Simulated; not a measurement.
# I(V) of Pd(111) + 1 layer Al(111) / 5.0 Å vacuum / Pd(111)

Wanted: I(V), the biased transmission and the potential profile of Pd(111) + 1 layer Al(111) / 5.0 Å vacuum / Pd(111).

Program: an electronic-structure code. Level of theory: plane-wave DFT, PBE, PAW files; density and current solved under bias between two reservoirs (Landauer), atoms on ideal sites; PAW set soft_1. Results are calculated unless marked as measured.

## 1. The starting structure

The cell holds 23 atoms: 22 Pd and 1 Al. Cell: a = 2.751 Å, b = 2.751 Å, c = 66.304 Å, α = 90.0°, β = 90.0°, γ = 120.0°. It derives from Pd and Al. Regions: left lead, 12 atoms (11 Pd and 1 Al); right lead, 11 atoms (11 Pd). Vacuum lies along c.

## 2. The bias sweep

The density is solved on a 8×8 mesh with one point along the slab's normal, since vacuum closes the cell; the transmission takes a finer 18×18 mesh, because tunnelling weighs small parts of the zone. The current is taken at 300 K, and the energy step of 0.036 eV resolves that Fermi function; the density is filled with the wider smearing of 0.1 eV, which the coarser mesh needs. The outer part of each lead acts as a reservoir. Both signs of the bias are run because the two electrodes differ.

Contents of input.yaml:

```yaml
crystal:
  lattice:
    - [2.7505039575, 0.0, 0.0]
    - [-1.3752519787, 2.3820063004, 0.0]
    - [0.0, 0.0, 66.3039433074]
  atoms:
    - { symbol: Pd, position: [0.0, 0.0, 0.1055744146] }
    - { symbol: Pd, position: [0.3333333333, 0.6666666667, 0.1394453575] }
    - { symbol: Pd, position: [0.6666666667, 0.3333333333, 0.1733163004] }
    - { symbol: Pd, position: [0.0, 0.0, 0.2071872433] }
    - { symbol: Pd, position: [0.3333333333, 0.6666666667, 0.2410581862] }
    - { symbol: Pd, position: [0.6666666667, 0.3333333333, 0.274929129] }
    - { symbol: Pd, position: [0.0, 0.0, 0.3088000719] }
    - { symbol: Pd, position: [0.3333333333, 0.6666666667, 0.3426710148] }
    - { symbol: Pd, position: [0.6666666667, 0.3333333333, 0.3765419577] }
    - { symbol: Pd, position: [0.0, 0.0, 0.4104129006] }
    - { symbol: Pd, position: [0.3333333333, 0.6666666667, 0.4442838435] }
    - { symbol: Al, position: [0.6666666667, 0.3333333333, 0.4803058604] }
    - { symbol: Pd, position: [0.3333333333, 0.6666666667, 0.5557161565] }
    - { symbol: Pd, position: [0.6666666667, 0.3333333333, 0.5895870994] }
    - { symbol: Pd, position: [0.0, 0.0, 0.6234580423] }
    - { symbol: Pd, position: [0.3333333333, 0.6666666667, 0.6573289852] }
    - { symbol: Pd, position: [0.6666666667, 0.3333333333, 0.6911999281] }
    - { symbol: Pd, position: [0.0, 0.0, 0.725070871] }
    - { symbol: Pd, position: [0.3333333333, 0.6666666667, 0.7589418138] }
    - { symbol: Pd, position: [0.6666666667, 0.3333333333, 0.7928127567] }
    - { symbol: Pd, position: [0.0, 0.0, 0.8266836996] }
    - { symbol: Pd, position: [0.3333333333, 0.6666666667, 0.8605546425] }
    - { symbol: Pd, position: [0.6666666667, 0.3333333333, 0.8944255854] }
kpoints:
  mp_grid: { grid: [8, 8, 1] }
hamiltonian:
  xc: pbe
  pseudopotentials: { kind: paw, paw: { folder: soft_1 } }
scf:
  occupations: { method: fermi_dirac, width: 0.1 }
  max_iter: 80
output:
  current_voltage:
    leads: [[4, 5], [16, 17]]
    bias: [0.5, -0.5, 1.0, -1.0]
    kmesh: [18, 18]
    de: 0.036
    electrode_ends: [11, 12]
  write_potential: true
  write_density: true
  volumetric_format: npy
  elf: true
```

On the command line:

```bash
$ dft run input.yaml --threads 4 --pin off --max-ram 15360MiB --backend cpu --events-out ev --progress --plain --runs-dir out
```

Numbers of over 12 decimals in the logs are rounded to 6 here.

Log:

```text
Engine: dft, x86_64-unknown-linux-gnu
Pseudopotentials: kind: paw
Pseudopotential: Pd, paw, valence charge 18, recommended cutoff 420 eV (normal), soft_1/Pd.paw
Pseudopotential: Al, paw, valence charge 3, recommended cutoff 420 eV (normal), soft_1/Al.paw
Functional definition: PBE
  parameter kappa = 0.804
  parameter beta = 0.066725
  exchange = pbe_x(kappa = kappa, mu = beta*pi^2/3)
  correlation = pbe_c(beta = beta)
Crystal: 23 atoms, lattice volume = 434.405 Å³
Basis set: ecut = 420 eV, 8471 PW (Γ)
Bands: 240, of which v1, the nominal top of the filled ones, is band 200 counted from 1 (199 counted from 0)
Symmetry: 6 space group operations
Space group: P3m1 (ITA 156), of the structure as read, at distance tolerance 7.6e-5 Å
k-points: 10 of 64 (time reversal used)
Non-local potential: Pd, projectors of the file, l = 0: 2, l = 1: 2, l = 2: 2, l = 3: 1
Non-local potential: Al, projectors of the file, l = 0: 2, l = 1: 2, l = 2: 1
PAW form: soft (Blöchl's): semilocal exchange-correlation on the pseudo side does not see the compensation charge
PAW one-centre angular grid: Pd, 590 points (default); XC on 64 Gauss nodes
PAW one-centre angular grid: Al, 110 points (default); XC on 64 Gauss nodes
Initial wavefunctions: pseudopotential atomic-orbital guess
Functional: x = pbe(κ = 0.804, μ = 0.219515), c = pbe(β = 0.066725)
SCF iter   1: F=—  HF=-153963.884109 eV  |F-HF|=—  |Δ(HF+E_count)|=         —  Δρ=1.45e-1  dr2=3.89e2  ethr=3.10e-3  ⟨swp⟩=6.1  Hψ=9073  notcnv=0  defer=42
preconditioner: auto → LDOS  [metal: Δε(μ)=0.005 eV  Ē_g=7.267 eV  σ=0.100 eV  W_gap=0.01  n_scr=122 (ndim 8)  ℏωp=26.6 eV  f_vac=0.203  D(μ)=46.66/eV (n_scr^D=542)  β→1.0]
SCF iter   2: F=—  HF=-153966.718603 eV  |F-HF|=—  |Δ(HF+E_count)|=    2.83e0  Δρ=1.61e-1  dr2=1.05e2  ethr=3.10e-3  ⟨swp⟩=3.1  Hψ=6281  notcnv=0  defer=166
SCF iter   3: F=—  HF=-153940.321342 eV  |F-HF|=—  |Δ(HF+E_count)|=    2.64e1  Δρ=1.30e-2  dr2=1.51e1  ethr=3.10e-3  ⟨swp⟩=2.2  Hψ=4978  notcnv=0  defer=227
SCF iter   4: F=—  HF=-153940.301694 eV  |F-HF|=—  |Δ(HF+E_count)|=   1.96e-2  Δρ=6.86e-3  dr2=6.82e-1  ethr=3.10e-3  ⟨swp⟩=2.3  Hψ=2790  notcnv=0  defer=206
SCF iter   5: F=—  HF=-153940.205956 eV  |F-HF|=—  |Δ(HF+E_count)|=   9.57e-2  Δρ=1.86e-3  dr2=6.70e-2  ethr=1.71e-4  ⟨swp⟩=2.4  Hψ=3750  notcnv=0  defer=200
SCF iter   6: F=—  HF=-153940.210240 eV  |F-HF|=—  |Δ(HF+E_count)|=   4.28e-3  Δρ=7.83e-4  dr2=1.50e-2  ethr=1.68e-5  ⟨swp⟩=1.6  Hψ=2625  notcnv=0  defer=201
SCF iter   7: F=—  HF=-153940.210943 eV  |F-HF|=—  |Δ(HF+E_count)|=   7.03e-4  Δρ=2.81e-4  dr2=2.45e-3  ethr=3.76e-6  ⟨swp⟩=1.9  Hψ=2410  notcnv=0  defer=201
SCF iter   8: F=—  HF=-153940.210983 eV  |F-HF|=—  |Δ(HF+E_count)|=   3.99e-5  Δρ=1.22e-4  dr2=3.14e-4  ethr=6.13e-7  ⟨swp⟩=1.5  Hψ=2557  notcnv=0  defer=201
SCF iter   9: F=—  HF=-153940.211001 eV  |F-HF|=—  |Δ(HF+E_count)|=   1.89e-5  Δρ=5.08e-5  dr2=3.02e-5  ethr=7.87e-8  ⟨swp⟩=2.0  Hψ=3158  notcnv=0  defer=201
SCF iter  10: F=—  HF=-153940.211269 eV  |F-HF|=—  |Δ(HF+E_count)|=   2.67e-4  Δρ=1.91e-5  dr2=9.71e-6  ethr=7.56e-9  ⟨swp⟩=2.0  Hψ=3236  notcnv=0  defer=201
SCF iter  11: F=—  HF=-153940.211268 eV  |F-HF|=—  |Δ(HF+E_count)|=   4.35e-7  Δρ=1.51e-5  dr2=1.85e-6  ethr=2.43e-9  ⟨swp⟩=2.1  Hψ=3272  notcnv=0  defer=201
SCF iter  12: F=—  HF=-153940.211268 eV  |F-HF|=—  |Δ(HF+E_count)|=   2.55e-7  Δρ=5.75e-6  dr2=3.92e-7  ethr=4.64e-10  ⟨swp⟩=2.3  Hψ=3446  notcnv=0  defer=201
SCF iter  13: F=-153940.211268 eV  HF=-153940.211268 eV  |F-HF|=5.43e-8  |Δ(HF+E_count)|=   1.80e-8  Δρ=2.13e-6  dr2=6.10e-8  ethr=2.51e-11  ⟨swp⟩=13.0  Hψ=9271  notcnv=0
SCF 1 converged in 13 iterations: F = -153940.211268 eV  dr2 = 6.10e-8
  greatest PAW one-centre occupation: 0.999 electrons in one spin orbital (limit 2), on the Pd atom at site 9 (counted from 0), in its partial waves of l = 0
bias +0 V, iteration  1: dr2 2.33e-1 eV, mean Fermi level 13.9207 eV
bias +0 V, iteration  2: dr2 5.72e-3 eV, mean Fermi level 13.9188 eV
bias +0 V, iteration  3: dr2 3.49e-3 eV, mean Fermi level 13.9216 eV
bias +0 V, iteration  4: dr2 3.38e-4 eV, mean Fermi level 13.9207 eV
bias +0 V, iteration  5: dr2 7.39e-5 eV, mean Fermi level 13.9211 eV
bias +0 V, iteration  6: dr2 8.06e-6 eV, mean Fermi level 13.9211 eV
bias +0 V, iteration  7: dr2 1.29e-6 eV, mean Fermi level 13.9211 eV
bias +0 V, iteration  8: dr2 3.51e-7 eV, mean Fermi level 13.9210 eV
bias +0 V, iteration  9: dr2 7.02e-8 eV, mean Fermi level 13.9210 eV
bias +0.5 V, iteration  1: dr2 2.42e3 eV, mean Fermi level 13.9705 eV
bias +0.5 V, iteration  2: dr2 4.86e2 eV, mean Fermi level 13.9080 eV
bias +0.5 V, iteration  3: dr2 6.91e0 eV, mean Fermi level 13.9243 eV
bias +0.5 V, iteration  4: dr2 1.19e0 eV, mean Fermi level 13.9147 eV
bias +0.5 V, iteration  5: dr2 2.23e-2 eV, mean Fermi level 13.9129 eV
bias +0.5 V, iteration  6: dr2 5.51e-3 eV, mean Fermi level 13.9127 eV
bias +0.5 V, iteration  7: dr2 1.37e-3 eV, mean Fermi level 13.9126 eV
bias +0.5 V, iteration  8: dr2 3.05e-4 eV, mean Fermi level 13.9128 eV
bias +0.5 V, iteration  9: dr2 1.71e-5 eV, mean Fermi level 13.9128 eV
bias +0.5 V, iteration 10: dr2 1.57e-6 eV, mean Fermi level 13.9127 eV
bias +0.5 V, iteration 11: dr2 1.14e-6 eV, mean Fermi level 13.9128 eV
bias +0.5 V, iteration 12: dr2 1.60e-7 eV, mean Fermi level 13.9128 eV
bias +0.5 V, iteration 13: dr2 2.58e-8 eV, mean Fermi level 13.9128 eV
bias -0.5 V, iteration  1: dr2 3.12e-2 eV, mean Fermi level 13.9298 eV
bias -0.5 V, iteration  2: dr2 2.45e-3 eV, mean Fermi level 13.9296 eV
[...]
bias -1 V, iteration 11: dr2 8.28e-6 eV, mean Fermi level 13.9380 eV
bias -1 V, iteration 12: dr2 4.91e-6 eV, mean Fermi level 13.9380 eV
bias -1 V, iteration 13: dr2 2.46e-6 eV, mean Fermi level 13.9380 eV
bias -1 V, iteration 14: dr2 1.31e-6 eV, mean Fermi level 13.9380 eV
bias -1 V, iteration 15: dr2 2.36e-7 eV, mean Fermi level 13.9380 eV
bias -1 V, iteration 16: dr2 2.20e-7 eV, mean Fermi level 13.9380 eV
bias -1 V, iteration 17: dr2 3.78e-7 eV, mean Fermi level 13.9380 eV
bias -1 V, iteration 18: dr2 8.08e-8 eV, mean Fermi level 13.9380 eV
transmission: 130 of 1295 steps passed
transmission: 259 of 1295 steps passed
[...]
transmission: 1406 of 1406 steps passed
WARN: The output density's exchange-correlation potential varies sharply where the density is thin. Do not read a vacuum level from v_tot or v_xc, or from such a field of the output density. On a cell that repeats whose density bears no net charge and no dipole along the vacuum's axis use v_es (v_loc + v_h of the components); under efield.dipole_correction with no amplitude use v_es + v_field, which holds any externa [...]
SCF converged after 13 iterations
Free energy (F): -153940.211268 eV
Harris-Foulkes:  -153940.211268 eV  (|F-HF|=5.43e-8)
Internal energy: -153938.848222 eV  (E = F + TS)
E sigma→0 (E₀):  -153939.529745 eV
Entropy (-TS):   -1.363046 eV (-59.263 meV/atom)
Fermi energy:    13.916385 eV
--- Per-component energies (eV) ---
  E_band       = -5305.711194
  E_kinetic    = 9896.537223
  E_local      = -624697.693284  (includes V_loc(G=0)·N_el)
  E_nonlocal   = 8166.051127
  E_hartree    = 307301.644245
  E_xc         = -3085.392562
  E_vxc        = -3883.492099  (∫ρ·V_xc dr)
  E_paw        = -84309.027689  (= ΣΔE_a)
  E_vpaw       = -9390.410349  (= ΣTr[D̂ρ^β])
  E_aug_tail   = 0.005294  (compensation charges beyond the density's cutoff)
  E_ewald      = 232789.027423
  E_smearing   = -1.363046  (= −TS)
  E_closure    = -0.000000  (closes the sum)
  Σ components = -153940.211268   (vs F -153940.211268, Δ=0.00e0)
--- Band table (eV; the first three rows and the last of 10) ---
  k-point 0: bands = [... 196 lower, 13.0875, 13.0875, 13.1699, 13.1699, 13.2553, 13.3338, 13.3338, 13.4113, ... 36 higher]
  k-point 1: bands = [... 196 lower, 12.9267, 12.9668, 12.9846, 13.1093, 13.1203, 13.1918, 13.2737, 13.3582, ... 36 higher]
  k-point 2: bands = [... 196 lower, 13.1210, 13.1921, 13.2008, 13.2444, 13.3747, 13.3946, 13.4532, 13.6241, ... 36 higher]
  k-point 9: bands = [... 196 lower, 13.8554, 13.8582, 13.8691, 14.0952, 16.4586, 18.3220, 18.7361, 18.7399, ... 36 higher]
--- Current–voltage curve ---
  leads      : [4, 5] from 7.00 to 29.46 and [16, 17] from 36.85 to 59.30 Å, reservoirs outside 21.29 and 45.01
  electrodes : end at 31.85 and 36.85 Å
  density    : 279 bands, filled at a thermal energy of 1.000e-1 eV; current at 300 K
  bias (V)   current (A)   every other point   every other energy   edges, levels   drop (V)   electrons moved   misfit (meV)   iterations
        +0      0.0000e0            0.0000e0             0.0000e0        0.0000e0     +0.000            0.00e0           30.3   9
      +0.5     1.3205e-6           1.4249e-6            1.3196e-6       2.9741e-9     +0.495           7.82e-3           30.9   13
      -0.5    -1.6549e-6          -1.5091e-6           -1.6575e-6       5.7173e-9     -0.492          -7.62e-3           30.3   8
        +1     2.7280e-6           2.8195e-6            2.7334e-6       9.0390e-9     +0.989           1.54e-2           31.1   16
        -1    -3.5156e-6          -3.3722e-6           -3.5129e-6       4.8053e-9     -0.985          -1.53e-2           30.5   18
  At 0 V the conductance is 2.7076e-6 S, 4.1327e13 S/m².
```

The job ended after 10 min (4 threads of Intel Xeon Platinum 8488C (Sapphire Rapids), shared host; peak memory 3.4 GiB; 32 min of CPU time).

Numbers from this step:

* free energy: -153940.2113 eV
* energy at zero smearing: -153939.5297 eV
* Fermi energy: 13.92 eV
* conductance at 0 V: 4.13e13 S/m²
* conductance at 0 V per cell: 0.03495 G₀
* current at 0.5 V: 1.32e-6 A
* voltage drop at 0.5 V: 0.4947 V
* current at -0.5 V: -1.65e-6 A
* voltage drop at -0.5 V: -0.4924 V
* current at 1 V: 2.73e-6 A
* voltage drop at 1 V: 0.9887 V
* current at -1 V: -3.52e-6 A
* voltage drop at -1 V: -0.9850 V
* cell area: 6.552 Å²
* I/V at the lowest positive bias, per cell: 0.03409 G₀

Cell area 6.552 Å². Current through one cell, I against bias:

```csv
bias (V),"current through one cell, I (μA)"
-1.000,-3.52
-0.500,-1.65
0.000,0
0.500,1.32
1.000,2.73
```

Curves for up to five of the biases; the window between the two Fermi levels is ±V/2. The transmission per spin, zone mean by energy, zero at the mean Fermi level; read off at these points:

```csv
energy (eV),0 V,0.5 V,-0.5 V,1 V,-1 V
-0.792,-,-,-,0.0499,0.0362
-0.720,-,-,-,0.0495,0.0371
-0.648,-,-,-,0.0330,0.0348
-0.540,-,0.0413,0.0426,0.0309,0.0544
-0.468,-,0.0441,0.0390,0.0359,0.0460
-0.396,-,0.0402,0.0350,0.0293,0.0440
-0.324,-,0.0399,0.0347,0.0295,0.0460
-0.252,0.0386,0.0355,0.0420,0.0296,0.0459
-0.216,0.0413,0.0357,0.0412,0.0306,0.0415
-0.144,0.0379,0.0330,0.0483,0.0301,0.0406
-0.072,0.0342,0.0326,0.0508,0.0328,0.0420
0.000,0.0349,0.0331,0.0421,0.0351,0.0495
0.036,0.0357,0.0332,0.0425,0.0354,0.0480
0.072,0.0350,0.0334,0.0405,0.0358,0.0483
0.144,0.0368,0.0349,0.0379,0.0368,0.0475
0.252,0.0377,0.0375,0.0378,0.0381,0.0477
0.324,-,0.0391,0.0378,0.0382,0.0429
0.396,-,0.0449,0.0392,0.0409,0.0410
0.468,-,0.0444,0.0406,0.0421,0.0423
0.540,-,0.0459,0.0418,0.0439,0.0410
0.648,-,-,-,0.0514,0.0428
0.720,-,-,-,0.0514,0.0450
0.792,-,-,-,0.0534,0.0465
```

Table of open channels of the leads at 0 V, zone mean by energy, zero at the Fermi level:

```csv
energy (eV),channels left,channels right
-0.288,1.98,1.98
-0.252,2.13,2.13
-0.216,2.02,2.02
-0.180,1.94,1.94
-0.144,1.83,1.83
-0.108,1.85,1.81
-0.072,1.59,1.59
-0.036,1.43,1.43
0.000,1.30,1.30
0.036,1.02,1.02
0.072,1.04,1.04
0.108,0.910,0.910
0.144,0.910,0.910
0.180,0.855,0.781
0.216,0.651,0.651
0.252,0.642,0.568
0.288,0.485,0.485
```

Table of Hartree potential energy less that at 0 V, planar mean by z:

```csv
z (Å),0.5 V (eV),-0.5 V (eV),1 V (eV),-1 V (eV)
0.0,-0.0119,0.00584,-0.0205,0.0150
2.5,0.103,-0.109,0.208,-0.213
5.0,0.215,-0.217,0.429,-0.431
7.5,0.241,-0.241,0.481,-0.483
10.0,0.242,-0.241,0.482,-0.482
12.5,0.241,-0.240,0.480,-0.480
15.0,0.240,-0.239,0.477,-0.477
17.5,0.239,-0.239,0.476,-0.477
20.0,0.239,-0.238,0.476,-0.476
22.5,0.240,-0.239,0.479,-0.479
25.0,0.241,-0.240,0.480,-0.480
27.5,0.239,-0.237,0.475,-0.476
30.0,0.236,-0.234,0.471,-0.471
32.5,0.239,-0.229,0.477,-0.467
35.0,-0.142,0.150,-0.265,0.300
37.5,-0.251,0.248,-0.501,0.495
40.0,-0.255,0.253,-0.510,0.506
42.5,-0.254,0.253,-0.509,0.506
45.0,-0.255,0.253,-0.511,0.507
47.5,-0.256,0.255,-0.513,0.509
50.0,-0.257,0.257,-0.516,0.514
52.5,-0.258,0.258,-0.518,0.516
55.0,-0.258,0.258,-0.518,0.517
57.5,-0.259,0.259,-0.519,0.517
60.0,-0.258,0.259,-0.519,0.519
62.5,-0.186,0.181,-0.366,0.362
65.0,-0.0719,0.0658,-0.139,0.134
```

Electrostatic potential energy in the ca plane at fractional y = 0.333, with atoms of Pd and Al within 0.2 Å of it. With pseudopotentials it is smooth inside the atoms' cores, unlike the true potential.

Ten even steps from '0' (-27 eV) to '9' (19 eV), each cell a mean:
```
88897301489877899888898755568999999999888997
99985000169999999999998668857899999999999985
99984000059999999999998579956899999999999984
89986000169999999998998658757899999999989985
77898522589877899877889765568999999999777898
45799877898744688754689887789999999998545899
34799988998633688743589988889999999998534799
45899867898755789755689877789999999998646899
```
Columns run along c (16.0 Å, from fractional 0.34 to 0.58 of the cell; values clipped at the 3rd and 97th percentile), rows up along a (2.8 Å). Atoms in or near the plane, at fractional coordinates: Pd at (0.38, 0.67), Al at (0.48, 0.67).

ELF in the ca plane at fractional y = 0.333, with atoms of Pd and Al within 0.2 Å of it. It is the smooth field of the valence electrons, not physical close to the nuclei.

Ten even steps from '0' (0.01) to '9' (0.74), each cell a mean:
```
32223555422233222222234643588630000122232223
22224534532222222222236511147630000112222224
22224433532222222222346514327631000122222224
22224544532222222222235520147630000112222224
33222455422233222233334555798630000122333222
44322233222344322344433568998520000123444322
55322222222455422345433468998520000123454322
44322233222344322344333568998620000122444222
```
Columns run along c (16.0 Å, from fractional 0.34 to 0.58 of the cell), rows up along a (2.8 Å). Atoms in or near the plane, at fractional coordinates: Pd at (0.38, 0.67), Al at (0.48, 0.67).

Valence density in the ca plane at fractional y = 0.333, with atoms of Pd and Al within 0.2 Å of it. It is the smooth field of the valence electrons, not physical close to the nuclei.

Ten steps, logarithmic in the rise over the least value, from '0' (0 e/Å³) to '9' (15 e/Å³), each cell a mean:
```
32223577522233211223221111111000000001232223
22224799742222111122211110011000000001122224
11125899742111111111111110011000000001111125
22224798732222111122211110111000000001222224
33222466422233221233321111111000000012333223
54322233222344322345421111111000000012454322
55321222212455422355421111111000000012455321
44322333222344322344321111111000000012444222
```
Columns run along c (16.0 Å, from fractional 0.34 to 0.58 of the cell), rows up along a (2.8 Å). Atoms in or near the plane, at fractional coordinates: Pd at (0.38, 0.67), Al at (0.48, 0.67).

The biased cycles converged, and the potential of a lead differs from one period to the next by at most 31 meV, within some hundredths of an eV as wanted.

By hand: at 1 V the transmission averages 0.0352 per spin between −V/2 and V/2, so I ≈ G0 T V = 7.748×10⁻⁵ S × 0.0352 × 1 V = 2.7e-6 A, against 2.7e-6 A from the program's sum.

## 3. Slope of the curve

This step: plane-wave DFT, PBE, PAW files; density and current solved under bias between two reservoirs (Landauer), differences of the sweep; PAW set soft_1.

Table of dI/dV by differences by bias:

```csv
bias (V),dI/dV by differences (G0 a cell)
-0.750,0.0480
-0.250,0.0427
0.250,0.0341
0.750,0.0363
```

Rectification, by row:

```csv
|V| (V),I(+V) / |I(-V)|
0.5,0.7979
1,0.776
```

## 4. What came out

```
conductance at 0 V        : 4.1e13 S/m²
current density at -1 V   : -5.37e13 A/m²
current density at -0.5 V : -2.53e13 A/m²
current density at 0.5 V  : 2.02e13 A/m²
current density at 1 V    : 4.16e13 A/m²
voltage drop at 1 V       : 0.989 V
```

**Reading.** The junction passes 4.2e13 A/m² at 1 V and has a conductance of 4.1e13 S/m² at 0 V. With 0.035 G0 per surface cell the junction is in the tunnelling regime. 98.9 % of the bias falls between the cuts in the two leads at 1 V, the rest at the reservoirs. From 0.5 to 1 V in size, I/V changes by a factor of 1.0 on the positive branch (near linear) and 1.1 on the negative one (near linear). At ±1 V the current is 1.3 times larger when the upper lead has the higher Fermi level, and the half mesh gives the same sense (1.2). On every other k-point the current differs by up to 8.8 % (at -0.5 V), a sign, though no proof, that the mesh serves. Al(111) is compressed by 3.9 % in plane to fit Pd(111).

[Logs are printed without paths, hosts, clocks, repeated set-up lines and the standing remarks that a program may print on its own settings, such as how far it seeks lower states.]

[Hosts, paths, dates, database ids (printed as entryN), source tags and the programs' standing remarks are cut or masked in the printed files.]
